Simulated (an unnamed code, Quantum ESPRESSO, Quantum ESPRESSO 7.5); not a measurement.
**Ru(0001), 4 layers, one monolayer of F on fcc sites: capacitance across a vacuum gap**

Wanted: the capacitance of Ru(0001), 4 layers, one monolayer of F on fcc sites by the effective screening medium.

Method: plane-wave DFT, PBE, GBRV ultrasoft pseudopotentials (geometry by the unnamed code with PAW datasets; geometry under PBE), in Quantum ESPRESSO 7.5.

### Step 1. The starting structure

The cell holds 5 atoms: 4 Ru and 1 F. Its edges and angles: a = 2.700 Å, b = 2.700 Å, c = 24.415 Å, α = 90.0°, β = 90.0°, γ = 60.0°. It derives from Ru. Vacuum lies along c.

This run has no spin polarisation, although Ru can carry a moment. A spin-polarised state was not tried and may lie lower.

### Step 2. Geometry from the unnamed code

The geometry comes first, from a plane-wave PAW code, so that the later runs on this slab share one structure.

Input file input.yaml:

```yaml
crystal:
  lattice:
    - [2.7, 0.0, 0.0]
    - [1.35, 2.3382685902, 0.0]
    - [0.0, 0.0, 24.4152]
  atoms:
    - { symbol: Ru, position: [0.6666666667, 0.6666666667, 0.3194731151] }
    - { symbol: Ru, position: [0.0, 0.0, 0.4070578984] }
    - { symbol: Ru, position: [0.6666666667, 0.6666666667, 0.4946426816] }
    - { symbol: Ru, position: [0.0, 0.0, 0.5822274649] }
    - { symbol: F, position: [0.3333333333, 0.3333333333, 0.63548716] }
kpoints:
  mp_grid: { grid: [12, 12, 1] }
hamiltonian:
  xc: pbe
scf:
  occupations: { method: fermi_dirac, width: 0.1 }
  convergence: { dr2_threshold: 1.0e-08 }
efield:
  axis: 3
  dipole_correction: true
  ramp_position: 0.97
  ramp_width: 0.04
relax:
  f_tol: 0.01
  constraints: [{ sites: [0, 1] }]
output:
  write_potential: true
  write_density: true
  volumetric_format: npy
```

Run with:

```bash
$ dft run input.yaml --threads 4 --pin off --max-ram 8192MiB --backend cpu --events-out ev --progress --plain --runs-dir out
```

Numbers of over 12 decimals in the logs are rounded to 6 here.

Log:

```text
Engine: dft, aarch64-unknown-linux-gnu
Pseudopotentials: kind: paw
Pseudopotential: Ru, paw, valence charge 16, recommended cutoff 420 eV (normal), Ru.paw
Pseudopotential: F, paw, valence charge 7, recommended cutoff 420 eV (normal), F.paw
Functional definition: PBE
  parameter kappa = 0.804
  parameter beta = 0.066725
  exchange = pbe_x(kappa = kappa, mu = beta*pi^2/3)
  correlation = pbe_c(beta = beta)
Crystal: 5 atoms, lattice volume = 154.141 Å³
Basis set: ecut = 420 eV, 3063 PW (Γ), exchange–correlation on 40×40×360 points (8 copies of the dense FFT grid, shifted against one another)
Bands: 43, of which v1, the nominal top of the filled ones, is band 36 counted from 1 (35 counted from 0)
Symmetry: 6 space group operations
Space group: P3m1 (ITA 156), of the structure as read, at distance tolerance 5.4e-5 Å
k-points: 19 of 144 (time reversal used)
Non-local potential: Ru, projectors of the file, l = 0: 3, l = 1: 2, l = 2: 2, l = 3: 1
Non-local potential: F, projectors of the file, l = 0: 2, l = 1: 2, l = 2: 1
PAW form: soft (Blöchl's): semilocal exchange-correlation on the pseudo side does not see the compensation charge
PAW one-centre angular grid: Ru, 590 points (default); XC on 64 Gauss nodes
PAW one-centre angular grid: F, 110 points (default); XC on 64 Gauss nodes
Initial density: superposition of atomic densities (neutral atoms: chi_scale 0, normalization atom), corrected by the library's trained network
Initial wavefunctions: pseudopotential atomic-orbital guess
Functional: x = pbe(κ = 0.804, μ = 0.219515), c = pbe(β = 0.066725)
SCF iter   1: F=—  HF=-24320.286252 eV  |F-HF|=—  |Δ(HF+E_count)|=         —  Δρ=2.19e-2  dr2=9.29e0  ethr=1.77e-3  p=0.051 e·Å  D=5.98e-2 V/Å  ΔV_dip=-1.46 eV  dr2_dipole=3.33e0  V_vac-E_F(+/−)=3.43/4.88 eV  ⟨swp⟩=7.8  Hψ=3667  notcnv=0
efield: sawtooth ramp at fractional position 0.9700 (set: `efield.ramp_position`, or a place that a band, a saddle search or an elastic batch's reference lends), width 0.0400; the density the first Hamiltonian is built on has a dipole p = 0.051 e·Å; the dipole correction subtracts the counter field D = 5.98e-2 V/Å, which shifts the + side's vacuum level by -1.46 eV against the − side's; the planar-averaged density in the ramp window peaks in size at 4.6e-5 e/Å³
preconditioner: auto → LDOS  [metal: Δε(μ)=0.022 eV  Ē_g=6.909 eV  σ=0.100 eV  W_gap=0.06  n_scr=18 (ndim 8)  ℏωp=18.7 eV  f_vac=0.569  D(μ)=5.64/eV (n_scr^D=18)  β→1.0]
SCF iter   2: F=—  HF=-24320.160803 eV  |F-HF|=—  |Δ(HF+E_count)|=   1.25e-1  Δρ=7.27e-3  dr2=3.60e-1  ethr=1.77e-3  p=0.004 e·Å  D=4.41e-3 V/Å  ΔV_dip=-0.11 eV  dr2_dipole=1.26e-1  V_vac-E_F(+/−)=4.83/4.94 eV  ⟨swp⟩=2.0  Hψ=1056  notcnv=0
SCF iter   3: F=—  HF=-24320.162012 eV  |F-HF|=—  |Δ(HF+E_count)|=   1.21e-3  Δρ=4.50e-3  dr2=6.58e-2  ethr=5.07e-4  p=0.008 e·Å  D=9.86e-3 V/Å  ΔV_dip=-0.24 eV  dr2_dipole=6.22e-3  V_vac-E_F(+/−)=4.81/5.05 eV  ⟨swp⟩=2.1  Hψ=1312  notcnv=0
SCF iter   4: F=—  HF=-24320.149684 eV  |F-HF|=—  |Δ(HF+E_count)|=   1.23e-2  Δρ=1.84e-3  dr2=7.94e-3  ethr=9.26e-5  p=0.002 e·Å  D=2.24e-3 V/Å  ΔV_dip=-0.05 eV  dr2_dipole=8.14e-4  V_vac-E_F(+/−)=4.97/5.02 eV  ⟨swp⟩=3.2  Hψ=1713  notcnv=0
SCF iter   5: F=—  HF=-24320.148388 eV  |F-HF|=—  |Δ(HF+E_count)|=   1.30e-3  Δρ=7.30e-4  dr2=1.44e-3  ethr=1.12e-5  p=0.001 e·Å  D=1.70e-3 V/Å  ΔV_dip=-0.04 eV  dr2_dipole=2.74e-5  V_vac-E_F(+/−)=4.99/5.03 eV  ⟨swp⟩=2.4  Hψ=1287  notcnv=0
SCF iter   6: F=—  HF=-24320.148307 eV  |F-HF|=—  |Δ(HF+E_count)|=   8.05e-5  Δρ=3.15e-4  dr2=4.48e-4  ethr=2.03e-6  p=0.001 e·Å  D=1.16e-3 V/Å  ΔV_dip=-0.03 eV  dr2_dipole=2.28e-6  V_vac-E_F(+/−)=5.01/5.04 eV  ⟨swp⟩=2.3  Hψ=1233  notcnv=0
SCF iter   7: F=—  HF=-24320.148245 eV  |F-HF|=—  |Δ(HF+E_count)|=   6.20e-5  Δρ=1.41e-4  dr2=8.78e-5  ethr=6.31e-7  p=0.001 e·Å  D=6.01e-4 V/Å  ΔV_dip=-0.01 eV  dr2_dipole=6.66e-6  V_vac-E_F(+/−)=5.03/5.04 eV  ⟨swp⟩=2.0  Hψ=1211  notcnv=0
SCF iter   8: F=—  HF=-24320.148240 eV  |F-HF|=—  |Δ(HF+E_count)|=   5.19e-6  Δρ=5.53e-5  dr2=1.02e-5  ethr=1.24e-7  p=0.000 e·Å  D=3.56e-4 V/Å  ΔV_dip=-0.01 eV  dr2_dipole=1.08e-6  V_vac-E_F(+/−)=5.04/5.04 eV  ⟨swp⟩=2.1  Hψ=1193  notcnv=0
SCF iter   9: F=—  HF=-24320.148247 eV  |F-HF|=—  |Δ(HF+E_count)|=   7.16e-6  Δρ=1.35e-5  dr2=7.27e-7  ethr=1.43e-8  p=0.000 e·Å  D=2.59e-4 V/Å  ΔV_dip=-0.01 eV  dr2_dipole=2.07e-9  V_vac-E_F(+/−)=5.04/5.04 eV  ⟨swp⟩=2.3  Hψ=1239  notcnv=0
SCF iter  10: F=—  HF=-24320.148248 eV  |F-HF|=—  |Δ(HF+E_count)|=   1.21e-6  Δρ=5.66e-6  dr2=6.01e-8  ethr=1.02e-9  p=0.000 e·Å  D=2.28e-4 V/Å  ΔV_dip=-0.01 eV  dr2_dipole=4.69e-10  V_vac-E_F(+/−)=5.04/5.04 eV  ⟨swp⟩=2.2  Hψ=1265  notcnv=0
SCF iter  11: F=-24320.148249 eV  HF=-24320.148249 eV  |F-HF|=6.90e-8  |Δ(HF+E_count)|=   1.84e-7  Δρ=1.66e-6  dr2=4.50e-9  ethr=1.41e-11  p=0.000 e·Å  D=2.13e-4 V/Å  ΔV_dip=-0.01 eV  dr2_dipole=3.92e-10  V_vac-E_F(+/−)=5.04/5.04 eV  ⟨swp⟩=10.8  Hψ=6395  notcnv=0
SCF 1 converged in 11 iterations: F = -24320.148249 eV  dr2 = 4.50e-9
  greatest PAW one-centre occupation: 0.998 electrons in one spin orbital (limit 2), on the Ru atom at site 0 (counted from 0), in its partial waves of l = 0
relax step   1: F+E_penalty+E_count = -24320.14824869 eV  Δ(F+E_penalty+E_count) = +0.000e0 eV  max|allowed force component| = 4.543e0 eV/Å  Δτ_max = 0.0000 Å  (11 SCF iters, accepted)
Initial density: handed on by an earlier stage of this run
Initial wavefunctions: those handed on with the density
SCF iter   1: F=—  HF=-24320.788170 eV  |F-HF|=—  |Δ(HF+E_count)|=         —  Δρ=1.69e-2  dr2=5.21e0  ethr=3.10e-3  p=0.000 e·Å  D=2.14e-4 V/Å  ΔV_dip=-0.01 eV  dr2_dipole=2.22e0  V_vac-E_F(+/−)=5.15/5.16 eV  ⟨swp⟩=4.2  Hψ=2099  notcnv=0
efield: sawtooth ramp at fractional position 0.9700 (set: `efield.ramp_position`, or a place that a band, a saddle search or an elastic batch's reference lends), width 0.0400; the density the first Hamiltonian is built on has a dipole p = 0.000 e·Å; the dipole correction subtracts the counter field D = 2.14e-4 V/Å, which shifts the + side's vacuum level by -0.01 eV against the − side's; the planar-averaged density in the ramp window peaks in size at 1.7e-6 e/Å³
preconditioner: auto → LDOS  [metal: Δε(μ)=0.026 eV  Ē_g=6.571 eV  σ=0.100 eV  W_gap=0.06  n_scr=18 (ndim 8)  ℏωp=18.7 eV  f_vac=0.562  D(μ)=5.69/eV (n_scr^D=20)  β→1.0]
SCF iter   2: F=—  HF=-24320.664595 eV  |F-HF|=—  |Δ(HF+E_count)|=   1.24e-1  Δρ=9.18e-3  dr2=2.93e-1  ethr=3.10e-3  p=-0.055 e·Å  D=-6.46e-2 V/Å  ΔV_dip=1.58 eV  dr2_dipole=6.89e-2  V_vac-E_F(+/−)=6.58/5.01 eV  ⟨swp⟩=2.0  Hψ=1412  notcnv=0
[...]
SCF iter   7: F=—  HF=-24320.725469 eV  |F-HF|=—  |Δ(HF+E_count)|=   2.39e-5  Δρ=3.63e-5  dr2=3.11e-6  ethr=4.10e-8  p=-0.092 e·Å  D=-1.08e-1 V/Å  ΔV_dip=2.65 eV  dr2_dipole=3.41e-7  V_vac-E_F(+/−)=7.67/5.02 eV  ⟨swp⟩=3.0  Hψ=1437  notcnv=0
SCF iter   8: F=—  HF=-24320.725474 eV  |F-HF|=—  |Δ(HF+E_count)|=   5.68e-6  Δρ=8.79e-6  dr2=4.38e-7  ethr=4.38e-9  p=-0.092 e·Å  D=-1.08e-1 V/Å  ΔV_dip=2.64 eV  dr2_dipole=1.28e-7  V_vac-E_F(+/−)=7.67/5.02 eV  ⟨swp⟩=2.1  Hψ=1203  notcnv=0
SCF iter   9: F=—  HF=-24320.725475 eV  |F-HF|=—  |Δ(HF+E_count)|=   4.30e-7  Δρ=3.34e-6  dr2=2.50e-8  ethr=6.17e-10  p=-0.092 e·Å  D=-1.08e-1 V/Å  ΔV_dip=2.64 eV  dr2_dipole=9.48e-10  V_vac-E_F(+/−)=7.67/5.02 eV  ⟨swp⟩=2.7  Hψ=1377  notcnv=0
SCF iter  10: F=-24320.725475 eV  HF=-24320.725475 eV  |F-HF|=3.89e-8  |Δ(HF+E_count)|=   8.70e-8  Δρ=1.64e-6  dr2=4.71e-9  ethr=1.41e-11  p=-0.092 e·Å  D=-1.08e-1 V/Å  ΔV_dip=2.64 eV  dr2_dipole=1.47e-10  V_vac-E_F(+/−)=7.67/5.02 eV  ⟨swp⟩=11.0  Hψ=6406  notcnv=0
SCF 3 converged in 10 iterations: F = -24320.725475 eV  dr2 = 4.71e-9
relax step   3: F+E_penalty+E_count = -24320.72547490 eV  Δ(F+E_penalty+E_count) = -7.630e-2 eV  max|allowed force component| = 4.544e-1 eV/Å  Δτ_max = 0.0654 Å  (10 SCF iters, accepted)
[...]
relax step   4: F+E_penalty+E_count = -24320.73032120 eV  Δ(F+E_penalty+E_count) = -4.846e-3 eV  max|allowed force component| = 3.795e-2 eV/Å  Δτ_max = 0.0391 Å  (9 SCF iters, accepted)
SCF iter   1: F=—  HF=-24320.730713 eV  |F-HF|=—  |Δ(HF+E_count)|=         —  Δρ=9.66e-4  dr2=1.90e-3  ethr=2.44e-5  p=-0.088 e·Å  D=-1.03e-1 V/Å  ΔV_dip=2.52 eV  dr2_dipole=2.62e-4  V_vac-E_F(+/−)=7.54/5.02 eV  ⟨swp⟩=2.2  Hψ=1601  notcnv=0
efield: sawtooth ramp at fractional position 0.9700 (set: `efield.ramp_position`, or a place that a band, a saddle search or an elastic batch's reference lends), width 0.0400; the density the first Hamiltonian is built on has a dipole p = -0.088 e·Å; the dipole correction subtracts the counter field D = -1.03e-1 V/Å, which shifts the + side's vacuum level by +2.52 eV against the − side's; the planar-averaged density in the ramp window peaks in size at 3.6e-6 e/Å³
preconditioner: auto → LDOS  [metal: Δε(μ)=0.033 eV  Ē_g=6.221 eV  σ=0.100 eV  W_gap=0.08  n_scr=18 (ndim 8)  ℏωp=18.7 eV  f_vac=0.559  D(μ)=5.61/eV (n_scr^D=18)  β→1.0]
SCF iter   2: F=—  HF=-24320.730569 eV  |F-HF|=—  |Δ(HF+E_count)|=   1.44e-4  Δρ=3.15e-4  dr2=4.68e-4  ethr=2.68e-6  p=-0.087 e·Å  D=-1.02e-1 V/Å  ΔV_dip=2.50 eV  dr2_dipole=6.14e-5  V_vac-E_F(+/−)=7.52/5.02 eV  ⟨swp⟩=2.1  Hψ=1309  notcnv=0
SCF iter   3: F=—  HF=-24320.730549 eV  |F-HF|=—  |Δ(HF+E_count)|=   2.05e-5  Δρ=1.88e-4  dr2=5.20e-5  ethr=6.60e-7  p=-0.088 e·Å  D=-1.03e-1 V/Å  ΔV_dip=2.52 eV  dr2_dipole=7.28e-8  V_vac-E_F(+/−)=7.54/5.02 eV  ⟨swp⟩=2.4  Hψ=1396  notcnv=0
SCF iter   4: F=—  HF=-24320.730531 eV  |F-HF|=—  |Δ(HF+E_count)|=   1.83e-5  Δρ=4.97e-5  dr2=6.43e-6  ethr=7.32e-8  p=-0.088 e·Å  D=-1.03e-1 V/Å  ΔV_dip=2.51 eV  dr2_dipole=9.02e-8  V_vac-E_F(+/−)=7.54/5.02 eV  ⟨swp⟩=2.6  Hψ=1422  notcnv=0
SCF iter   5: F=—  HF=-24320.730531 eV  |F-HF|=—  |Δ(HF+E_count)|=   7.78e-7  Δρ=2.19e-5  dr2=1.32e-6  ethr=9.05e-9  p=-0.088 e·Å  D=-1.03e-1 V/Å  ΔV_dip=2.51 eV  dr2_dipole=2.20e-8  V_vac-E_F(+/−)=7.54/5.02 eV  ⟨swp⟩=2.4  Hψ=1370  notcnv=0
SCF iter   6: F=—  HF=-24320.730532 eV  |F-HF|=—  |Δ(HF+E_count)|=   3.36e-7  Δρ=8.23e-6  dr2=2.74e-7  ethr=1.86e-9  p=-0.088 e·Å  D=-1.03e-1 V/Å  ΔV_dip=2.51 eV  dr2_dipole=4.84e-10  V_vac-E_F(+/−)=7.54/5.02 eV  ⟨swp⟩=2.3  Hψ=1234  notcnv=0
SCF iter   7: F=—  HF=-24320.730532 eV  |F-HF|=—  |Δ(HF+E_count)|=   2.13e-7  Δρ=3.80e-6  dr2=3.97e-8  ethr=3.85e-10  p=-0.088 e·Å  D=-1.03e-1 V/Å  ΔV_dip=2.51 eV  dr2_dipole=6.82e-9  V_vac-E_F(+/−)=7.54/5.02 eV  ⟨swp⟩=2.3  Hψ=1209  notcnv=0
SCF iter   8: F=-24320.730532 eV  HF=-24320.730532 eV  |F-HF|=2.10e-8  |Δ(HF+E_count)|=   9.40e-8  Δρ=1.10e-6  dr2=3.70e-9  ethr=1.41e-11  p=-0.088 e·Å  D=-1.03e-1 V/Å  ΔV_dip=2.51 eV  dr2_dipole=5.10e-10  V_vac-E_F(+/−)=7.54/5.02 eV  ⟨swp⟩=11.3  Hψ=6433  notcnv=0
SCF 5 converged in 8 iterations: F = -24320.730532 eV  dr2 = 3.70e-9
relax step   5: F+E_penalty+E_count = -24320.73053197 eV  Δ(F+E_penalty+E_count) = -2.108e-4 eV  max|allowed force component| = 1.190e-3 eV/Å  Δτ_max = 0.0091 Å  (8 SCF iters, accepted)
NSCF: frozen V_eff on 19 k-points
the band table was solved once a step of the walk had ended and its energy, with any forces and stress, was formed, with the checks that follow a solve (3764 applications of the Hamiltonian). They found nothing against the state; the energy, forces and stress were not computed again (output.eigenvalues in the input reference)
WARN: The input density's exchange-correlation potential varies sharply where the density is thin. Do not read a vacuum level from v_tot or v_xc, or from such a field of the output density. On a cell that repeats whose density bears no net charge and no dipole along the vacuum's axis use v_es (v_loc + v_h of the components); under efield.dipole_correction with no amplitude use v_es + v_field, which holds any external [...]
SCF converged after 8 iterations
Free energy (F): -24320.730532 eV
Harris-Foulkes:  -24320.730532 eV  (|F-HF|=2.10e-8)
Internal energy: -24320.553128 eV  (E = F + TS)
E sigma→0 (E₀):  -24320.641830 eV
Entropy (-TS):   -0.177404 eV (-35.481 meV/atom)
Fermi energy:    4.806537 eV
Dipole field:    D = -0.103018 V/Å  (p = -0.087755 e·Å, saw-weighted, corrected)
Work function:   Φ+ = 7.5369 eV   Φ− = 5.0217 eV
Levels:          The Fermi level and band energies are counted from a zero that moves with the ramp; work functions are not
--- Per-component energies (eV) ---
  E_band       = -1445.379598
  E_kinetic    = 2259.737527
  E_local      = -117409.364562  (includes V_loc(G=0)·N_el)
  E_nonlocal   = 1447.985807
  E_hartree    = 57134.029522
  E_xc         = -839.206950
  E_vxc        = -1055.405432  (∫ρ·V_xc dr)
  E_paw        = -14043.516382  (= ΣΔE_a)
  E_vpaw       = -952.893831  (= ΣTr[D̂ρ^β])
  E_aug_tail   = 0.001249  (compensation charges beyond the density's cutoff)
  E_efield     = 0.004520  (sawtooth field / dipole correction)
  E_vefield    = -3.512837  (∫n·V_field dr)
  E_ewald      = 47129.776140
  E_smearing   = -0.177404  (= −TS)
  E_closure    = -0.000000  (closes the sum)
  Σ components = -24320.730532   (vs F -24320.730532, Δ=0.00e0)
--- Forces (eV/Å), atoms counted from 1 ---
  atom   1  Ru     0.00000000     0.00000000     0.41609530
  atom   2  Ru    -0.00000000     0.00000000    -0.41422570
  atom   3  Ru     0.00000000    -0.00000000    -0.00061228
  atom   4  Ru     0.00000000     0.00000000    -0.00118965
  atom   5  F      0.00000000     0.00000000    -0.00009216
  max |Σ_I F_I| component: 2.45e-5 eV/Å
--- Band table (eV; the first three rows and the last of 19) ---
  k-point 0: bands = [... 32 lower, 2.9295, 2.9295, 3.4227, 3.8684, 3.8684, 4.8282, 4.8282, 5.4628, ... 3 higher]
  k-point 1: bands = [... 32 lower, 2.8615, 3.0538, 3.3394, 3.7741, 3.8451, 4.5143, 4.7928, 4.9714, ... 3 higher]
  k-point 2: bands = [... 32 lower, 3.1115, 3.1132, 3.4628, 3.4870, 3.9813, 4.1129, 4.7592, 5.1938, ... 3 higher]
  k-point 18: bands = [... 32 lower, 3.6080, 3.9279, 4.6956, 5.4332, 5.5453, 5.8628, 5.9085, 5.9433, ... 3 higher]
--- Relaxed structure (5 steps of the walk, 5 accepted, 0 SCFs on fresh bases) ---
  F+E_penalty+E_count = -24320.73053197 eV   max|allowed force component| = 1.190e-3 eV/Å
  atoms:
    - { symbol: Ru, position: [0.666667, 0.666667, 0.319473] }
    - { symbol: Ru, position: [-1.850371707762447e-17, -1.8503717077624474e-17, 0.407058] }
    - { symbol: Ru, position: [0.666667, 0.666667, 0.496510] }
    - { symbol: Ru, position: [-1.9491191518230018e-17, -1.850371707762447e-17, 0.581244] }
    - { symbol: F, position: [0.333333, 0.333333, 0.645889] }
```

Run time: 15 s. Hardware: 4 threads of Arm Neoverse V2, shared host; peak memory 0.47 GiB; 56 s of CPU time.

Step by step:

| step | energy less that of the first step (eV) | largest force component (eV/Å) |
| --- | --- | --- |
| 1 | 0.0000 | 4.5431 |
| 2 | -0.5009 | 1.7355 |
| 3 | -0.5772 | 0.4544 |
| 4 | -0.5821 | 0.0380 |
| 5 | -0.5823 | 0.0012 |

Forces are held to the 6 operations that the run works with; a distortion that breaks them can't arise in this run.

The atoms that moved most (Å):

| atom | dx | dy | dz | length |
| --- | --- | --- | --- | --- |
| F5 | 0.000 | 0.000 | 0.254 | 0.254 |
| Ru3 | 0.000 | 0.000 | 0.046 | 0.046 |
| Ru4 | 0.000 | 0.000 | -0.024 | 0.024 |

Final coordinates:

```xyz
5
Lattice="2.7000 0.0000 0.0000 1.3500 2.3383 0.0000 0.0000 0.0000 24.4152" Properties=species:S:1:pos:R:3
Ru    2.7000    1.5588    7.8000
Ru    0.0000    0.0000    9.9384
Ru    2.7000    1.5588   12.1224
Ru    0.0000    0.0000   14.1912
F     1.3500    0.7794   15.7695
```

The relaxation lowers the energy by 116 meV an atom. Held were the atoms numbered 1 and 2; the forces quoted are those on the free ones.

Numbers from this step:

```
free energy                     : -24320.7305 eV
energy at zero smearing         : -24320.6418 eV
smearing term TS                : 0.1774 eV
Fermi energy                    : 4.807 eV
symmetry operations             : 6
work function of the upper face : 7.537 eV
work function of the lower face : 5.022 eV
dipole along the normal         : -0.08775 e·Å
```

(Part 1 of 5 ends here.)

[Logs are printed without paths, hosts, clocks, repeated set-up lines and the standing remarks that a program may print on its own settings, such as how far it seeks lower states.]

[Hosts, paths, dates, database ids (printed as entryN), source tags and the programs' standing remarks are cut or masked in the printed files.]

[Maps of the electrostatic potential energy from the unnamed code leave out the sawtooth potential of an applied field or a dipole correction, so their vacuum need not be flat; planar profiles and work functions include it.]
